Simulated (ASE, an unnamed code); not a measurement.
# How settings change the result for random cubic perovskite-type alloy of BaTiO3 and PbTiO3 (40 atoms), part 2 of 2

Aim: see how far forces, energy, pressure and gap of random cubic perovskite-type alloy of BaTiO3 and PbTiO3 (40 atoms) move when the settings change, and what each change costs. A setting counts as converged where the r.m.s. difference of forces stays under 1 % of the r.m.s. force.

unnamed code; Kohn-Sham DFT, PBE, PAW (set soft_2), plane waves.

The cell: 5 Pb, 8 Ti, 24 O and 3 Ba. The host structure and its lattice constant were typed by rule, without a check against the phase diagram. The Brillouin zone is sampled at Γ only, in a cell whose shortest periodic width is 8 Å. No spin–orbit coupling is included.

So far. Step 5 (Charge -1 (smearing 0.025 eV, spin polarised)): Forces differ from the reference by 68 meV/Å r.m.s., 20 % of their size. It took 98 s and 33 cycles; the reference's time can't be set against it, since the two runs asked for unlike analyses. The charged cell sits on a uniform background, and 6 levels, counted over both spins, are partly filled, with a moment of 0.99 μB; smearing, self-interaction or a start without moments can each leave the charge so.

## (8) The reference in detail

The comparisons rest on this run, so its electronic structure is set out here.

Length of the force by element:

```csv
element,coordination,atoms,mean length of the force (eV/Å),spread,least,most
Ba,all,3,0.348,0.0474,0.304,0.414
O,all,24,0.405,0.188,0.133,0.906
Pb,all,5,0.271,0.111,0.0943,0.414
Ti,all,8,0.898,0.372,0.249,1.47
```

Löwdin charges by element (they lack the spilled electrons, 0.047 e an atom on average):

```csv
element,coordination,atoms,mean charge (e),spread,least,most
Ba,all,3,1.75,0.0064,1.74,1.76
O,all,24,-0.792,0.0393,-0.861,-0.736
Pb,all,5,0.961,0.0056,0.951,0.966
Ti,all,8,1.35,0.0045,1.35,1.36
```

States in the cell by windows of 1 eV, zero at the Fermi level; the larger projections on atomic orbitals stand beside the total:

```
from (eV)  to (eV)  total   O p  Ti d  Ba p   O s  Pb d
      -18      -17    9.0   0.0   0.3   0.1   6.2   0.1
      -17      -16   37.7   0.1   1.7   0.2  30.9   2.8
      -16      -15   49.0   0.1   0.1   0.0   3.5  45.1
      -15      -14    2.3   0.0   0.0   0.0   0.5   1.8
      -14      -11    0.0   0.0   0.0   0.0   0.0   0.0
      -11      -10    7.7   0.6   0.1   6.8   0.2   0.0
      -10       -9   10.3   0.4   0.1   9.5   0.3   0.0
       -9       -8    0.0   0.0   0.0   0.0   0.0   0.0
       -8       -7    5.7   1.5   0.5   0.0   0.1   0.0
       -7       -6    4.2   0.7   0.1   0.0   0.2   0.0
       -6       -5    0.1   0.0   0.0   0.0   0.0   0.0
       -5       -4   29.4  18.7   7.5   0.3   0.1   0.0
       -4       -3   11.6   8.8   1.2   0.1   0.1   0.0
       -3       -2   40.8  31.3   5.6   0.3   0.2   0.1
       -2       -1   26.4  23.5   0.6   0.5   0.1   0.0
       -1        0   32.7  30.5   0.3   0.1   0.0   0.0
        0        1    3.1   2.7   0.0   0.0   0.0   0.0
        1        2   12.0   0.1  11.8   0.0   0.0   0.0
        2        3    4.8   1.2   3.5   0.0   0.0   0.0
        3        4   45.5   7.5  31.1   0.0   1.8   0.0
        4        5    7.8   0.7   4.6   0.0   0.9   0.0
```

With fixed occupations the program's Fermi level is the highest filled level; weight inside the gap is the broadening of levels at its edges.

Between -26 and -18 eV lie 6 more states.

The stored curve holds about 276 of the 340 electrons; the rest, give or take the few that broadening carries across the Fermi level, lie in deeper levels below its range.

The levels nearest the highest filled one (over half full), pooled over k-points and spins:

```
level less the highest filled one (eV)  occupation
                                -0.180           2
                                -0.171           2
                                -0.141           2
                                -0.124           2
                               -0.0901           2
                                     0           2
                                  1.36           0
                                  1.37           0
                                  1.38           0
                                  1.43           0
                                  1.44           0
                                  1.46           0
```

Electrostatic potential energy in the ac plane at fractional y = 0.496, with atoms of Ba and O and Pb within 0.2 Å of it. With pseudopotentials it is smooth inside the atoms' cores, unlike the true potential.

Ten even steps from '0' (-32 eV) to '9' (15 eV), each cell a mean:
```
0137999852001379998520
1258999974213589999742
5689999987556899999975
8899856999888997569998
9998301799999993016999
9998200699999982006999
9999624899999996348999
7899999998778899999987
2479999985334789999852
1048999863101479999610
4127999851000379998403
2038999852001379998501
0168999974212589999730
5689999987556899999975
8999856999888998679998
9999301699999994016999
9999200599999992005999
9999623899999996238999
7789989998778999899987
3468999985334799999853
0147999862101489999631
0037999851000379998510
```
Columns run along a (8.0 Å; values clipped at the 3rd and 97th percentile), rows up along c (8.0 Å). Atoms in or near the plane, at fractional coordinates: Ba at (0.00, 0.00), O at (0.25, 0.25), Pb at (0.00, 0.50), O at (0.25, 0.75), Ba at (0.50, 0.00), O at (0.75, 0.25), Ba at (0.50, 0.50), O at (0.75, 0.75).

Valence density in the ac plane at fractional y = 0.496, with atoms of Ba and O and Pb within 0.2 Å of it. It is the smooth field of the valence electrons, not physical close to the nuclei.

Ten steps, logarithmic in the rise over the least value, from '_' (0.0 e/Å³) to '@' (8.7 e/Å³), each cell a mean:
```
==++++--..____::==++++==++++--..____::==++++
++++==::........--++++++++==::........--++++
====--::::----::::--======::::::----::::--==
::....--++****==::..::::....--++****==::..::
____::==##@@%%++::________..==##@@%%**--..__
____::++%%@@%%**--________..==##@@%%**--..__
__....--**####==::..........--**####==::..__
--::::::--====::::::------::::--====::::::--
**++--::........::==++++++--::........::==**
%%##++::______..==++++++++++--..____..==**%%
@@%%**--______::==++==--++++--..____::==##@@
@@%%++::______::==++++==++++--..____..==##@@
##**==::........--++++++++==::........--++##
==--::::::----::::--======--::::----::::--==
......--++****==::..::::::..--++**++==::....
____..==##%%%%**--..______..==##%%%%**--..__
____..==##@@%%**--..______..==##@@@@**--..__
......--**####++::..........--**####++::....
----::::--====--::::------::::--====--::::--
++++==::........--==++++++--::..::....--==++
++++++--..____::==++++++++++--..____..==++++
--++++--..____::==++==--++++--..____::==++==
```
Columns run along a (8.0 Å), rows up along c (8.0 Å). Atoms in or near the plane, at fractional coordinates: Ba at (0.00, 0.00), O at (0.25, 0.25), Pb at (0.00, 0.50), O at (0.25, 0.75), Ba at (0.50, 0.00), O at (0.75, 0.25), Ba at (0.50, 0.50), O at (0.75, 0.75).

Mean Löwdin charges: Ba +1.75, O -0.79, Pb +0.96, Ti +1.35 e (they miss 0.55 % of the electrons, so they add up to more than the cell's charge). The largest share in the top eV of filled states is O p (94 % of the projected weight), and in the lowest eV of empty states Ti d (99 % of the projected weight).

## (9) Local order

These statistics describe the geometry on which the runs were made.

Density 7.29 g/cm³, 12.62 Å³ an atom.

g(r), total and by pair (bins of 0.2 Å):

```
r (Å)  total   O-O  O-Ti  O-Pb  O-Ba  Ti-Ti  Ti-Pb
 1.90   2.01  0.00  8.35  0.00  0.00   0.00   0.00
 2.10   1.03  0.00  4.31  0.00  0.00   0.00   0.00
 2.30   0.00  0.00  0.00  0.00  0.00   0.00   0.00
 2.50   0.00  0.00  0.00  0.00  0.00   0.00   0.00
 2.70   1.96  2.81  0.00  4.36  3.26   0.00   0.00
 2.90   4.12  5.65  0.00  8.30  9.40   0.00   0.00
 3.10   0.00  0.00  0.00  0.00  0.00   0.00   0.00
 3.30   0.02  0.00  0.00  0.00  0.00   0.00   0.44
 3.50   1.33  0.00  0.00  0.00  0.00   0.00  16.45
 3.70   0.00  0.00  0.00  0.00  0.00   0.00   0.00
 3.90   1.47  2.57  0.00  0.00  0.00   6.40   0.00
 4.10   0.43  0.60  0.00  0.00  0.00   3.09   0.00
 4.30   0.08  0.00  0.33  0.00  0.00   0.00   0.00
 4.50   2.35  0.00  9.82  0.00  0.00   0.00   0.00
 4.70   0.01  0.03  0.00  0.00  0.00   0.00   0.00
 4.90   4.04  5.60  0.00  8.43  8.43   0.00   0.00
 5.10   0.00  0.00  0.00  0.00  0.00   0.00   0.00
 5.30   0.00  0.00  0.00  0.00  0.00   0.00   0.00
 5.50   0.33  0.54  0.00  0.00  0.00   2.42   0.00
 5.70   1.57  2.63  0.00  0.00  0.00   7.09   0.00
 5.90   1.38  0.00  5.74  0.00  0.00   0.00   0.00
 6.10   0.31  0.00  1.29  0.00  0.00   0.00   0.00
 6.30   2.43  3.38  0.00  5.06  5.07   0.00   0.00
 6.50   0.50  0.00  0.00  0.00  0.00   0.00   6.15
 6.70   0.60  0.00  0.00  0.00  0.00   0.00   7.65
 6.90   0.84  1.41  0.00  0.00  0.00   4.22   0.00
 7.10   0.69  0.00  2.90  0.00  0.00   0.00   0.00
 7.30   0.39  0.20  1.00  0.40  0.15   0.00   0.00
```

The surroundings of Ti2, which bears the longest force, nearest first, numbered as they follow in the input and with coordinates relative to it.

| atom | x | y | z | distance (Å) | Löwdin charge (e) | Fx | Fy | Fz (eV/Å) |
| --- | --- | --- | --- | --- | --- | --- | --- | --- |
| Ti2 | 0.00 | 0.00 | 0.00 | 0.00 | 1.36 | 0.41 | -1.36 | 0.36 |
| O5 | 0.00 | -1.97 | 0.01 | 1.97 | -0.74 | -0.18 | 0.32 | -0.14 |
| O24 | 1.98 | 0.00 | -0.02 | 1.98 | -0.81 | -0.89 | 0.10 | 0.12 |
| O8 | -0.04 | -0.03 | 1.99 | 1.99 | -0.77 | -0.09 | 0.08 | -0.46 |
| O15 | -0.03 | 2.01 | 0.00 | 2.01 | -0.84 | -0.14 | -0.25 | 0.02 |
| O3 | -0.03 | -0.02 | -2.03 | 2.03 | -0.81 | -0.26 | -0.09 | 0.34 |
| O4 | -2.04 | -0.03 | 0.01 | 2.04 | -0.77 | 0.11 | 0.23 | -0.01 |
| Pb26 | 1.95 | -1.97 | 1.97 | 3.40 | 0.97 | -0.19 | 0.05 | 0.17 |
| Ba31 | 1.93 | 1.98 | -2.00 | 3.41 | 1.76 | 0.30 | 0.28 | -0.05 |
| Ba36 | 1.96 | 1.99 | 1.97 | 3.42 | 1.74 | 0.08 | -0.18 | 0.23 |
| Ba11 | -2.01 | 1.97 | -1.99 | 3.45 | 1.74 | -0.16 | 0.28 | -0.01 |
| Pb21 | 1.98 | -2.00 | -2.00 | 3.45 | 0.96 | -0.24 | -0.32 | -0.11 |
| Pb16 | -2.05 | 1.96 | 1.99 | 3.47 | 0.95 | -0.01 | -0.09 | 0.03 |
| Pb6 | -2.05 | -1.96 | 2.03 | 3.49 | 0.96 | 0.20 | 0.01 | -0.10 |
| Pb1 | -2.04 | -2.02 | -1.99 | 3.49 | 0.96 | 0.15 | -0.33 | 0.04 |

## (10) Summary of results

```yaml
free_energy_per_atom: -2775.8723 eV/atom
density: 7.286 g/cm³
pressure: 2.659 GPa
r_m_s_force_component: 0.3308 eV/Å
spacing_of_highest_filled_and_lowest_empty_level: 1.361 eV
wall_time_of_the_5_dft_runs: 11 min
```

**Reading.** No finished run tests a higher cutoff or a denser k-mesh on its own, so convergence there is open. Of the numerical variants, support functions medium (0.18 %) stays within 1 % of the reference. Accuracy low had no effect here: forces stay within 0.002 meV/Å and the energy within 0.002 meV/atom. The change to dispersion D3(BJ)+ATM moves the forces by 2.1 meV/Å r.m.s. (0.63 %). At 40 atoms the run with support functions medium takes roughly 18 times the time of plane waves (whose run also made extra analyses, so the like-for-like ratio is larger), in 18 SCF cycles against 10. In energy the support functions at preset levels lie below plane waves at 420 eV. Their grid holds more waves than that cutoff, so part of the difference is likely the reference's own basis error.

In the run with charge -1 (smearing 0.025 eV, spin polarised): the cell holds a total moment of 0.995 μB. In the reference run: between filled and empty levels lie 1.36 eV at Γ alone; the mesh holds the band edges only if they fold onto it, so the gap at this level can be narrower or closed.

Caveats: The geometry was built by rule, was displaced at random and isn't relaxed at this level: its force components are 0.33 eV/Å r.m.s. The pressure of 2.7 GPa belongs to a cell and atoms that aren't relaxed at this level. Charged cells carry a uniform neutralising background, with no correction for images.

Measured cost of this study's runs, whether or not they are used above (Ba3Ti8Pb5O24, 40 atoms):

| program | run | level | charge | k-mesh | cutoff | hardware | wall time |
| --- | --- | --- | --- | --- | --- | --- | --- |
| ASE | building the cell | – | 0 | – | – | 1 thread of Intel Xeon at 2.80GHz (Skylake/Cascade Lake), shared host | 0.62 s |
| unnamed code | SCF and DOS | PBE | 0 | 1×1×1 | 420 eV | 4 threads of Arm Neoverse N1, overloaded host | 26 s |
| unnamed code | SCF and DOS | PBE, medium-accuracy support functions | 0 | 1×1×1 | 464 eV | 4 threads of Arm Neoverse N1, shared host | 7.9 min |
| unnamed code | SCF and DOS | PBE+D3(BJ) | 0 | 1×1×1 | 420 eV | 4 threads of Arm Neoverse N1, overloaded host | 25 s |
| unnamed code | SCF and DOS | PBE, spin-polarised | -1 | 1×1×1 | 420 eV | 4 threads of Arm Neoverse N1, overloaded host | 98 s |
| unnamed code | SCF and DOS (altered settings) | PBE | 0 | 1×1×1 | 420 eV | 4 threads of Arm Neoverse N1, overloaded host | 24 s |

[Logs are printed without paths, hosts, clocks, repeated set-up lines and the standing remarks that a program may print on its own settings, such as how far it seeks lower states.]

[Hosts, paths, dates, database ids (printed as entryN), source tags and the programs' standing remarks are cut or masked in the printed files.]
